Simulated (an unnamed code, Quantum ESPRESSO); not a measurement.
# 1T-HfS2, 2 layers, AA stacking: the gap on the mesh at a withheld member of a series

Method. Quantum ESPRESSO 7.5, PBE, SG15 norm-conserving. Cell and atoms are relaxed under PBE-D3(BJ) (GBRV files) and held. Screened hybrids with norm-conserving files, screening 0.106 per bohr, fixed occupations, a 9×9×1 mesh with exchange on 3×3×1 q points. Levels count from the potential in the middle of the vacuum. The series steps the share of short-range exact exchange (0.25 is HSE06, 0 is PBE).

```
share of short-range exact exchange  gap on the mesh (eV)
                                  0                 1.153
                              0.125                 1.470
                                0.3                 1.929
                                0.4                 2.198
```

To predict: What is the gap on the mesh at 0.25?

By hand: The rows at 0.125 and 0.3 give a slope of (1.929 − (1.470))/(0.3 − (0.125)) = 2.623, so a straight line gives 1.798 eV. A parabola through these and the row at 0 gives 1.796 eV.

**The withheld run.** 1.796 eV. The line misses by +0.002 and the parabola by 0.000 eV. Both misses are under 5 % of the step from the nearer row.

**Limits.** Gaps are those of the mesh; no spin-orbit coupling; the q mesh was not tested; the geometry stays that of PBE-D3(BJ).

Wall times in the study that this comes from, which may hold more runs than are used here (HfS2, 6 atoms), all on 8 MPI ranks of Arm Neoverse V2, shared host:

| program | run | level | k-mesh | cutoff | runs | wall time |
| --- | --- | --- | --- | --- | --- | --- |
| Quantum ESPRESSO's pw.x | SCF | PBE | 9×9×1 | 60 Ry | 1 | 30 s |
| Quantum ESPRESSO's pp.x | post-processing | PBE | – | – | 1 | 0.74 s |
| Quantum ESPRESSO's pw.x | SCF | screened hybrid | 9×9×1 | 60 Ry | 3 | 3.4 to 6.2 min each |
| Quantum ESPRESSO's pp.x | post-processing | screened hybrid | – | – | 3 | 0.75 to 0.76 s each |
| Quantum ESPRESSO's pw.x | SCF | HSE06 | 9×9×1 | 60 Ry | 1 | 4.6 min |
| Quantum ESPRESSO's pp.x | post-processing | HSE06 | – | – | 1 | 0.76 s |

Each time is that of one step. Some steps read the files of earlier runs, which need not all be listed here.

[Logs are printed without paths, hosts, clocks, repeated set-up lines and the standing remarks that a program may print on its own settings, such as how far it seeks lower states.]
